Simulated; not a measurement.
## Decaying states in the gap of CaMg2WO6

Aim: relax a made-up compound, CaMg2WO6, and see how good a tunnel barrier it would be. It is built by putting W for Mo, Mg for Ba in the Ba2CaMoO6 structure of space group Fm-3m, with the volume rescaled by atomic radii. The parent structure comes from the Materials Project.

Main program and level: unnamed code; r2SCAN DFT, plane waves, PAW files, in the first sound run; inputs show where later runs differ.

Most raw output is cut from this account.

The structure was built from a prototype and need not be the compound's stable phase.

## Step 1: The structure

Symmetry: Fm-3m, No. 225, cubic system. The conventional cell has a = 7.760 Å, b = 7.760 Å, c = 7.760 Å, α = 90.00°, β = 90.00°, γ = 90.00°. Nearest to Mg lie 12 O at 2.75 Å. Nearest to Ca lie 6 O at 2.10 Å. Nearest to W lie 6 O at 1.78 Å. Nearest to O lie 1 W at 1.78 Å and 1 Ca at 2.10 Å. It derives from Ba2CaMoO6. W for Mo, Mg for Ba in the Ba2CaMoO6 structure of space group Fm-3m. Farther neighbours and most contacts between anions are not listed.

## Step 2: Cell and atoms at rest

The substituted atoms don't fit the parent's cell, so cell and atoms relax together. A small smearing keeps the run stable in case the gap closes on the way.

Contents of input.yaml:

```yaml
crystal:
  lattice:
    - [0.0, 3.8800310238, 3.8800310238]
    - [3.8800310238, 0.0, 3.8800310238]
    - [3.8800310238, 3.8800310238, 0.0]
  atoms:
    - { symbol: Mg, position: [0.75, 0.75, 0.75] }
    - { symbol: Mg, position: [0.25, 0.25, 0.25] }
    - { symbol: Ca, position: [0.0, 0.0, 0.0] }
    - { symbol: W, position: [0.5, 0.5, 0.5] }
    - { symbol: O, position: [0.729762, 0.729762, 0.270238] }
    - { symbol: O, position: [0.270238, 0.729762, 0.270238] }
    - { symbol: O, position: [0.729762, 0.270238, 0.270238] }
    - { symbol: O, position: [0.270238, 0.270238, 0.729762] }
    - { symbol: O, position: [0.729762, 0.270238, 0.729762] }
    - { symbol: O, position: [0.270238, 0.729762, 0.729762] }
kpoints:
  mp_grid: { grid: [6, 6, 6] }
scf:
  occupations: { method: gaussian, width: 0.03 }
hamiltonian:
  xc: r2scan
output:
  forces: true
  stress: true
relax:
  f_tol: 0.02
  max_steps: 60
  cell: {}
```

Command:

```
dft run input.yaml --threads 2 --pin off --max-ram 4096MiB --backend cpu --events-out ev --progress --plain --runs-dir out
```

Wall time 29 s (2 threads of Arm Neoverse V2, shared host); peak memory 0.87 GiB.

The steps of the relaxation:

```tsv
step	energy less that of the first step (eV)	largest force component (eV/Å)	pressure (GPa)	volume (Å³)
1	0.0000	4.9062	34.67	116.82
2	-1.9574	0.2766	0.30	132.13
3	-1.9636	0.0173	-0.04	132.96
4*	-1.9709	0.0182	-0.05	132.96
5	-1.9709	0.0018	-0.01	132.96
6*	-1.9709	0.0018	-0.01	132.96
```

Relaxation steps marked * repeat the geometry before them on a plane-wave basis chosen anew for their cell, so energy and pressure can jump there.

Forces are held to the 48 operations that the run works with; a distortion that breaks them can't arise in this run.

```tsv
conventional cell, symmetrised	before	after	change
a (Å)	7.760	8.102	+4.4 %
b (Å)	7.760	8.102	+4.4 %
c (Å)	7.760	8.102	+4.4 %
volume (Å³/atom)	11.68	13.30	+13.8 %
```

The atoms that moved most (Å, as changes of fractional coordinates times the final cell):

```tsv
atom	dx	dy	dz	length
O8	0.000	0.000	-0.033	0.033
O7	-0.033	0.000	0.000	0.033
O6	0.000	-0.033	0.000	0.033
O5	0.000	0.000	0.033	0.033
O10	0.033	0.000	0.000	0.033
O9	0.000	0.033	0.000	0.033
```

This step gave:

```yaml
free_energy: -19488.9548 eV
fermi_energy: 7.485 eV
pressure: -0.01366 GPa
```

The largest force component on a free atom ends at 0.0018 eV/Å.

## Step 3: The bulk crystal and its band edges

The energy window and the wavevectors of the next steps follow from the band edges, so these are searched first, off the mesh as well.

Contents of input.yaml:

```yaml
crystal:
  lattice:
    - [0.0, 4.0509996623, 4.0509996623]
    - [4.0509996623, 0.0, 4.0509996623]
    - [4.0509996623, 4.0509996623, 0.0]
  atoms:
    - { symbol: Mg, position: [0.75, 0.75, 0.75] }
    - { symbol: Mg, position: [0.25, 0.25, 0.25] }
    - { symbol: Ca, position: [0.0, 0.0, 0.0] }
    - { symbol: W, position: [0.5, 0.5, 0.5] }
    - { symbol: O, position: [0.7338691073, 0.7338691073, 0.2661308927] }
    - { symbol: O, position: [0.2661308927, 0.7338691073, 0.2661308927] }
    - { symbol: O, position: [0.7338691073, 0.2661308927, 0.2661308927] }
    - { symbol: O, position: [0.2661308927, 0.2661308927, 0.7338691073] }
    - { symbol: O, position: [0.7338691073, 0.2661308927, 0.7338691073] }
    - { symbol: O, position: [0.2661308927, 0.7338691073, 0.7338691073] }
kpoints:
  mp_grid: { grid: [6, 6, 6] }
  band_path: { path: [VBM, CBM], npoints: 30 }
scf:
  occupations: { method: fixed }
hamiltonian:
  xc: r2scan
output:
  eigenvalues: true
  write_potential: true
  write_density: true
  volumetric_format: npy
  elf: true
```

The job ended after 15 s (2 threads; peak memory 0.76 GiB; 29 s of CPU time).

This step gave:

| Item | Value |
| --- | --- |
| Fermi energy | 6.677 eV |
| gap on the k-mesh | 1.615 eV |
| gap on path | 1.615 eV, by band count; negative where bands overlap |
| direct gap on path | 1.615 eV |
| edge places on path | 0, 0 1/A along the path |

Levels at VBM (eV): -4.97, -4.97, -4.97, -4.59, -4.59, -4.33, -2.61, -2.61, -2.61, -1.12, -1.12, -1.12, -0.46, -0.46, -0.46, 0.00, 0.00, 0.00, 1.62, 3.18, 3.28, 3.28, 3.28.

Valence density in the ac plane of the conventional cell at fractional y = 0.000, with atoms of Ca and W and O within 0.2 Å of it. It is the smooth field of the valence electrons, not physical close to the nuclei.

Ten even steps from '0' (0.0 e/Å³) to '9' (7.0 e/Å³), each cell a mean:
```
85101684126774137730037
32000121002441012210013
00000000001110000000000
10000000001321000000000
42000000014862000000013
94100000014972000000027
84000000002431000000027
31000000000100000000013
11000000000000000000001
42001210002321001221014
76214851015872003762147
66226972016983014983147
64113531013652002441126
21000100001110000110002
21000000000000000000001
63000000001210000000014
95100000003751000000028
73000000015982000000016
21000000003641000000001
00000000001210000000000
10000010001220000100001
63001353114662114420025
96102796226674138941038
```
Columns run along a (8.1 Å), rows up along c (8.1 Å), edges of the conventional cell, whose origin can differ from the input's. Atoms in or near the plane, at fractional coordinates: Ca at (0.00, 0.00), Ca at (0.50, 0.50), W at (0.50, 0.00), W at (0.00, 0.50), O at (0.50, 0.23), O at (0.00, 0.73), O at (0.27, 0.00), O at (0.77, 0.50), O at (0.00, 0.27), O at (0.50, 0.77), O at (0.73, 0.00), O at (0.23, 0.50).

Electrostatic potential energy in the ac plane of the conventional cell at fractional y = 0.000, with atoms of Ca and W and O within 0.2 Å of it. With pseudopotentials it is smooth inside the atoms' cores, unlike the true potential.

Ten even steps from '0' (-54 eV) to '9' (12 eV), each cell a mean:
```
02697324740002662259840
45899768863125887689874
88999999987668999999988
89999999997568999999999
47999999994237999999985
14999999994126999999962
24999999997458999999972
57999999999899999999986
67899999998889999999986
13688679985447998678852
00474237962014895236620
00463137861004884125610
01586458974125897447730
45799999987668999999864
68999999999899999999987
36999999998779999999984
14999999995337999999962
25999999994126999999973
78999999996348999999997
89999999998678999999999
67899999975446899999986
14798546851003774479852
01687213640001652148840
```
Columns run along a (8.1 Å; values clipped at the 3rd and 97th percentile), rows up along c (8.1 Å), edges of the conventional cell, whose origin can differ from the input's. Atoms in or near the plane, at fractional coordinates: Ca at (0.00, 0.00), Ca at (0.50, 0.50), W at (0.50, 0.00), W at (0.00, 0.50), O at (0.50, 0.23), O at (0.00, 0.73), O at (0.27, 0.00), O at (0.77, 0.50), O at (0.00, 0.27), O at (0.50, 0.77), O at (0.73, 0.00), O at (0.23, 0.50).

ELF in the ac plane of the conventional cell at fractional y = 0.000, with atoms of Ca and W and O within 0.2 Å of it. It is the smooth field of the valence electrons, not physical close to the nuclei.

Ten even steps from '_' (0.02) to '@' (0.84), each cell a mean:
```
@@@@**::%%%%##%%**==##==****==%%####@@++::@@@@
@@%%--..##@@@@%%==::++##**--::##@@@@@@==..**@@
--::____--****==....--====::..--**##++..__..::
++++--____::::__..++%%%%%%##--....::..__..==++
@@@@##--________--%%@@**##@@**..______..++@@@@
**@@%%==________==%%%%++##@@##::______::##@@##
**@@%%--________--##@@@@@@@@++..______..**@@##
%%%%++..__::::____--++**++==..__..::....--##%%
==--....==****--____::--::..__..++##**--..::==
##++::==%%@@@@##..--%%@@%%**..==@@@@@@##::--**
==##==**%%##%%%%::**@@@@@@%%::++@@####%%==****
::##++**%%++%%%%::**@@@@@@@@--**@@++**%%==##==
####--++@@%%@@%%::++@@@@@@%%::++@@%%@@%%--++##
++--..--##%%%%++....++****--__--##%%%%++..::==
**++--..::====..__..::::::..____--==--....==**
%%@@##::________..++%%%%%%##--__________==%%%%
++%%%%==________==%%@@%%%%@@**::______::**@@##
%%@@%%==________==%%%%++##@@**::______::**@@%%
%%%%++..________::##@@%%%%%%==__________--##%%
::::..__..====::..--++****==....--==--____..::
**==....++%%%%##--..--++==::..++%%%%##--__--**
@@@@==::%%@@%%@@++--######++--%%@@@@@@++::%%@@
@@@@**::%%%%++%%**++##::==##==%%****@@++--@@@@
```
Columns run along a (8.1 Å), rows up along c (8.1 Å), edges of the conventional cell, whose origin can differ from the input's. Atoms in or near the plane, at fractional coordinates: Ca at (0.00, 0.00), Ca at (0.50, 0.50), W at (0.50, 0.00), W at (0.00, 0.50), O at (0.50, 0.23), O at (0.00, 0.73), O at (0.27, 0.00), O at (0.77, 0.50), O at (0.00, 0.27), O at (0.50, 0.77), O at (0.73, 0.00), O at (0.23, 0.50).

The searched edges give 1.62 eV, as on the mesh.

## Step 4: Complex bands, plane (111)

This step: r2SCAN DFT, plane waves, PAW files; complex bands by layer matching along the plane's normal.

The same crystal is laid in a cell whose first two vectors span the (111) plane (indices of the standard conventional cell, whose axes can be ordered otherwise than in the bulk input). At fixed energy and wavevector in the plane the solver finds all kz, real and complex. A few wavevectors are listed, (0, 0) and (0.5, 0) in units of the plane's reciprocal vectors; the slowest state needn't be among them.

Contents of input.yaml:

```yaml
crystal:
  lattice:
    - [5.728978664, 0.0, 0.0]
    - [2.864489332, 4.96144106, 0.0]
    - [2.864489332, 1.653813687, 4.677691491]
  atoms:
    - { symbol: Mg, position: [0.25, 0.25, 0.25] }
    - { symbol: Mg, position: [0.75, 0.75, 0.75] }
    - { symbol: Ca, position: [0.0, 0.0, 0.0] }
    - { symbol: W, position: [0.5, 0.5, 0.5] }
    - { symbol: O, position: [0.2661308927, 0.7338691073, 0.7338691073] }
    - { symbol: O, position: [0.2661308927, 0.7338691073, 0.2661308927] }
    - { symbol: O, position: [0.7338691073, 0.7338691073, 0.2661308927] }
    - { symbol: O, position: [0.7338691073, 0.2661308927, 0.2661308927] }
    - { symbol: O, position: [0.7338691073, 0.2661308927, 0.7338691073] }
    - { symbol: O, position: [0.2661308927, 0.2661308927, 0.7338691073] }
kpoints:
  mp_grid: { grid: [6, 6, 6] }
scf:
  occupations: { method: fixed }
hamiltonian:
  xc: r2scan
output:
  eigenvalues: true
  transmission:
    leads: [[0, 0]]
    kpoints: [[0.0, 0.0], [0.5, 0.0]]
    e_range: [-1.0, 2.62]
    de: 0.09
```

Run time: 43 s. Hardware: 2 threads; peak memory 1.2 GiB.

This step gave:

| Item | Value |
| --- | --- |
| level to which the leads are filled | 0.8077 eV from the Fermi level |
| decay constant at the filling level, zone centre | 0.2068 Å⁻¹ |
| decay constant at the filling level, slowest listed point | 0.2068 Å⁻¹ |

K parallel (0, 0); values up to 1.5 1/Å, a degenerate pair printed once or twice; energies at which all values exceed this have no row. The Im kz of the slowest decaying states by energy, zero at the highest filled level on the SCF mesh:

```tsv
energy (eV)	decay 1 (Å⁻¹)	decay 2 (Å⁻¹)	decay 3 (Å⁻¹)	decay 4 (Å⁻¹)
-1.00	0.121	0.156	0.480	0.759
-0.82	0.168	0.241	0.498	0.754
-0.73	0.141	0.156	0.272	0.507
-0.55	0.190	0.321	0.525	0.747
-0.46	0.0175	0.0259	0.163	0.342
-0.28	0.127	0.196	0.379	0.550
-0.10	0.169	0.260	0.410	0.567
-0.01	0.182	0.283	0.424	0.575
0.17	0.201	0.253	0.316	0.332
0.26	0.207	0.311	0.327	0.402
0.44	0.213	0.353	0.392	0.476
0.62	0.213	0.368	0.475	0.580
0.71	0.211	0.373	0.492	0.612
0.89	0.201	0.382	0.523	0.661
0.98	0.194	0.386	0.536	0.662
1.16	0.173	0.390	0.561	0.635
1.34	0.142	0.391	0.582	0.608
1.43	0.119	0.391	0.592	0.594
1.61	0.0207	0.388	0.565	0.610
1.70	0.385	0.549	0.618	0.732
1.88	0.378	0.515	0.634	0.743
2.06	0.367	0.476	0.647	0.754
2.15	0.360	0.455	0.654	0.760
2.33	0.343	0.407	0.665	0.770
2.42	0.333	0.379	0.671	0.775
2.60	0.308	0.315	0.680	0.785
```

K parallel (0, 0). Table of Re kz of states that move upwards by energy, zero at the highest filled level on the SCF mesh:

```tsv
energy (eV)	channel 1 (Å⁻¹)	channel 2 (Å⁻¹)	channel 3 (Å⁻¹)	channel 4 (Å⁻¹)	channel 5 (Å⁻¹)
-1.00	-0.267	0.335	-	-	-
-0.73	-0.290	-0.290	-0.176	-	-
-0.46	-0.485	-0.485	-	-	-
-0.19	-0.394	-0.284	-0.284	-	-
-0.01	-0.0829	-0.0612	-0.0612	-	-
0.26	-	-	-	-	-
0.53	-	-	-	-	-
0.80	-	-	-	-	-
1.07	-	-	-	-	-
1.34	-	-	-	-	-
1.61	-	-	-	-	-
1.79	0.127	-	-	-	-
2.06	0.220	-	-	-	-
2.33	0.312	-	-	-	-
2.60	0.451	-	-	-	-
```

K parallel (0.5, 0); values up to 1.5 1/Å, a degenerate pair printed once or twice; energies at which all values exceed this have no row. The Im kz of the slowest decaying states by energy, zero at the highest filled level on the SCF mesh:

```tsv
energy (eV)	decay 1 (Å⁻¹)	decay 2 (Å⁻¹)	decay 3 (Å⁻¹)	decay 4 (Å⁻¹)
-1.00	0.136	0.170	0.464	1.04
-0.73	0.0883	0.177	0.281	0.296
-0.46	0.0999	0.125	0.190	0.225
-0.19	0.220	0.255	0.310	0.323
-0.01	0.0929	0.258	0.311	0.361
0.26	0.299	0.324	0.374	0.421
0.53	0.326	0.332	0.466	0.479
0.80	0.335	0.345	0.478	0.523
1.07	0.332	0.355	0.485	0.559
1.34	0.323	0.357	0.492	0.579
1.61	0.307	0.352	0.495	0.593
1.79	0.292	0.344	0.494	0.599
2.06	0.261	0.323	0.491	0.604
2.33	0.213	0.287	0.483	0.603
2.60	0.131	0.226	0.470	0.597
```

At the listed wavevectors the last open channel is at -0.01 eV and the next at +1.70 eV on the grid. At +0.80 eV, the grid energy nearest the filling level (the middle of the gap on the SCF mesh), the slowest state at the listed wavevectors decays with κ = 0.207 Å⁻¹, its amplitude falling by e over 4.8 Å. Through 1 nm of this crystal that state's transmission falls by exp(−2 × 0.207 Å⁻¹ × 10 Å) = 0.016.

## Step 5: Decaying states in the gap, plane (001)

The same for the (001) plane, at (0, 0) and (0.5, 0), to see how the decay depends on direction.

input.yaml, the sections that differ from step 4:

```yaml
crystal:
  lattice:
    - [5.728978664, 0.0, 0.0]
    - [0.0, 5.728978664, 0.0]
    - [2.864489332, 2.864489332, 4.050999662]
  atoms:
    - { symbol: Mg, position: [0.75, 0.25, 0.5] }
    - { symbol: Mg, position: [0.25, 0.75, 0.5] }
    - { symbol: Ca, position: [0.0, 0.0, 0.0] }
    - { symbol: W, position: [0.5, 0.5, 0.0] }
    - { symbol: O, position: [0.2661308927, 0.2661308927, 0.4677382146] }
    - { symbol: O, position: [0.2661308927, 0.2661308927, 0.0] }
    - { symbol: O, position: [0.2661308927, 0.7338691073, 0.0] }
    - { symbol: O, position: [0.7338691073, 0.7338691073, 0.5322617854] }
    - { symbol: O, position: [0.7338691073, 0.7338691073, 0.0] }
    - { symbol: O, position: [0.7338691073, 0.2661308927, 0.0] }
# kpoints, scf, hamiltonian, output: as in step 4
```

Elapsed: 70 s, on 2 threads; peak memory 1.2 GiB.

This step gave:

```yaml
decay_constant_at_the_filling_level_zone_centre: 0.2019 Å⁻¹
decay_constant_at_the_filling_level_slowest_listed_point: 0.2019 Å⁻¹
```

K parallel (0, 0); values up to 1.5 1/Å, a degenerate pair printed once or twice; energies at which all values exceed this have no row. Table of Im kz of the slowest decaying states by energy, zero at the highest filled level on the SCF mesh:

```tsv
energy (eV)	decay 1 (Å⁻¹)	decay 2 (Å⁻¹)	decay 3 (Å⁻¹)	decay 4 (Å⁻¹)
-1.00	0.0676	0.194	0.244	0.401
-0.82	0.137	0.341	0.363	0.405
-0.73	0.159	0.403	0.407	0.535
-0.55	0.194	0.408	0.464	0.630
-0.46	0.0146	0.0404	0.209	0.408
-0.28	0.106	0.233	0.251	0.407
-0.10	0.144	0.254	0.302	0.405
-0.01	0.158	0.264	0.319	0.403
0.17	0.179	0.233	0.280	0.342
0.26	0.187	0.288	0.291	0.350
0.44	0.199	0.302	0.374	0.391
0.62	0.204	0.314	0.375	0.386
0.71	0.204	0.320	0.378	0.384
0.89	0.198	0.330	0.380	0.381
0.98	0.193	0.335	0.379	0.382
1.16	0.174	0.344	0.377	0.382
1.34	0.143	0.353	0.378	0.379
1.43	0.120	0.356	0.376	0.378
1.61	0.0207	0.363	0.370	0.380
1.70	0.365	0.367	0.381	0.567
1.88	0.355	0.373	0.384	0.555
2.06	0.342	0.378	0.387	0.547
2.15	0.334	0.381	0.388	0.547
2.33	0.315	0.385	0.391	0.566
2.42	0.305	0.387	0.393	0.645
2.60	0.279	0.391	0.395	0.574
```

K parallel (0, 0). Table of Re kz of states that move upwards by energy, zero at the highest filled level on the SCF mesh:

```tsv
energy (eV)	channel 1 (Å⁻¹)	channel 2 (Å⁻¹)	channel 3 (Å⁻¹)	channel 4 (Å⁻¹)	channel 5 (Å⁻¹)
-1.00	-0.581	-0.581	-0.208	-	-
-0.82	-0.513	-0.513	-0.164	-	-
-0.73	-0.478	-0.478	-0.139	-	-
-0.55	-0.474	-0.474	-0.321	-0.321	-0.0769
-0.46	-0.387	-0.387	-	-	-
-0.28	-0.296	-0.296	-	-	-
-0.10	-0.176	-0.176	-	-	-
-0.01	-0.324	-0.0544	-0.0544	-	-
0.17	-	-	-	-	-
0.26	-	-	-	-	-
0.44	-	-	-	-	-
0.62	-	-	-	-	-
0.71	-	-	-	-	-
0.89	-	-	-	-	-
0.98	-	-	-	-	-
1.16	-	-	-	-	-
1.34	-	-	-	-	-
1.43	-	-	-	-	-
1.61	-	-	-	-	-
1.70	0.0862	-	-	-	-
1.88	0.157	-	-	-	-
2.06	0.210	-	-	-	-
2.15	0.233	-	-	-	-
2.33	0.277	-	-	-	-
2.42	0.297	-	-	-	-
2.60	0.336	-	-	-	-
```

K parallel (0.5, 0); values up to 1.5 1/Å, a degenerate pair printed once or twice; energies at which all values exceed this have no row. Table of Im kz of the slowest decaying states by energy, zero at the highest filled level on the SCF mesh:

```tsv
energy (eV)	decay 1 (Å⁻¹)	decay 2 (Å⁻¹)	decay 3 (Å⁻¹)	decay 4 (Å⁻¹)
-1.00	0.494	0.765	0.828	1.43
-0.82	0.00237	0.107	0.197	0.404
-0.64	0.0795	0.204	0.234	0.704
-0.46	0.155	0.172	0.345	0.480
-0.28	0.205	0.356	0.367	0.440
-0.10	0.236	0.375	0.464	0.483
-0.01	0.248	0.384	0.489	0.496
0.08	0.259	0.393	0.506	0.508
0.26	0.278	0.408	0.519	0.538
0.44	0.295	0.420	0.524	0.526
0.62	0.309	0.430	0.529	0.535
0.80	0.322	0.436	0.528	0.552
0.98	0.333	0.439	0.527	0.576
1.16	0.343	0.437	0.525	0.601
1.34	0.353	0.429	0.524	0.606
1.52	0.361	0.416	0.523	0.609
1.70	0.369	0.397	0.524	0.610
1.88	0.371	0.376	0.524	0.610
2.06	0.339	0.382	0.525	0.608
2.24	0.298	0.388	0.525	0.606
2.42	0.244	0.393	0.525	0.601
2.60	0.163	0.397	0.525	0.595
```

At the listed wavevectors the last open channel is at -0.01 eV and the next at +1.70 eV on the grid. At +0.80 eV, the grid energy nearest the filling level (the middle of the gap on the SCF mesh), the slowest state at the listed wavevectors decays with κ = 0.202 Å⁻¹, its amplitude falling by e over 5.0 Å; the first such run, plane (111), gave 0.207 Å⁻¹.

## Step 6: Band edges at another level, cutoff 1380 eV

This step: r2SCAN DFT, plane waves, JTH PAW files.

The edges again with JTH files, at the same atoms. Against that run the cutoff is 1380 eV against 500.

Contents of input.yaml:

```yaml
crystal:
  lattice:
    - [0.0, 4.0509996623, 4.0509996623]
    - [4.0509996623, 0.0, 4.0509996623]
    - [4.0509996623, 4.0509996623, 0.0]
  atoms:
    - { symbol: Mg, position: [0.75, 0.75, 0.75] }
    - { symbol: Mg, position: [0.25, 0.25, 0.25] }
    - { symbol: Ca, position: [0.0, 0.0, 0.0] }
    - { symbol: W, position: [0.5, 0.5, 0.5] }
    - { symbol: O, position: [0.7338691073, 0.7338691073, 0.2661308927] }
    - { symbol: O, position: [0.2661308927, 0.7338691073, 0.2661308927] }
    - { symbol: O, position: [0.7338691073, 0.2661308927, 0.2661308927] }
    - { symbol: O, position: [0.2661308927, 0.2661308927, 0.7338691073] }
    - { symbol: O, position: [0.7338691073, 0.2661308927, 0.7338691073] }
    - { symbol: O, position: [0.2661308927, 0.7338691073, 0.7338691073] }
kpoints:
  mp_grid: { grid: [6, 6, 6] }
  band_path: { path: [VBM, CBM], npoints: 30 }
scf:
  occupations: { method: fixed }
hamiltonian:
  xc: r2scan
  pseudopotentials: { kind: paw, source: jth }
output:
  eigenvalues: true
```

The job ended after 64 s (2 threads; peak memory 2.2 GiB).

This step gave:

```
free energy        : -19448.0380 eV
Fermi energy       : 6.832 eV
gap on the k-mesh  : 1.623 eV
gap on path        : 1.623 eV, by band count; negative where bands overlap
direct gap on path : 1.623 eV
```

Levels at VBM (eV): -4.98, -4.98, -4.98, -4.60, -4.60, -4.33, -2.62, -2.62, -2.62, -1.12, -1.12, -1.12, -0.47, -0.47, -0.47, 0.00, 0.00, 0.00, 1.62, 3.19, 3.28, 3.28, 3.28.

The searched edges give 1.62 eV, as on the mesh.

(Continued in part 2 of 2.)

[Logs are printed without paths, hosts, clocks, repeated set-up lines and the standing remarks that a program may print on its own settings, such as how far it seeks lower states.]

[Hosts, paths, dates, database ids (printed as entryN), source tags and the programs' standing remarks are cut or masked in the printed files.]
